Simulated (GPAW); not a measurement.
Records of electronic-structure calculations.

```json
{"subject": "A 7-layer slab of W(110): simulated STM images", "lattice_ang": [[2.2345, -1.58, 0.0], [2.2345, 1.58, 0.0], [0.0, 0.0, 31.4067]], "atoms": [["W", 0.0, 0.0, 0.2866], ["W", 0.5, 0.5, 0.3577], ["W", 0.0, 0.0, 0.4289], ["W", 0.5, 0.5, 0.5009], ["W", 1.0, 0.0, 0.5729], ["W", 0.5, 0.5, 0.6451], ["W", 0.0, 0.0, 0.7148]], "method": "GPAW, PAW setups; slab in vacuum (and 1 further level or step)", "program": "GPAW 26.7.0", "settings_of_one_run": "mode pw, cutoff 400 eV, PBE, k mesh (12, 12), fermi-dirac smearing, smearing width 0.1 eV, nbands 160, dipole on, probe 6.8 Å, height 3 Å, STM (-1, 1) V", "cost": "2 runs, 2.1 h in all on 1 thread of Arm Neoverse V1, shared host (the runs of this entry)", "notes": "The images are of Tersoff-Hamann type: an s-wave tip, no tip-sample forces, heights closer than in a microscope. The in-plane lattice was kept as typed, which isn’t the functional’s own and leaves some strain; spin-orbit coupling and temperature are left out.", "results": {"work_function_upper_and_lower_face": "4.830 and 4.892 eV", "dipole_along_the_normal": "0.00259 e Å", "corrugation_at_minus_1_v": "0.0393 Å", "corrugation_at_1_v": "0.121 Å"}}
```

[Logs are printed without paths, hosts, clocks, repeated set-up lines and the standing remarks that a program may print on its own settings, such as how far it seeks lower states.]

[Hosts, paths, dates, database ids (printed as entryN), source tags and the programs' standing remarks are cut or masked in the printed files.]
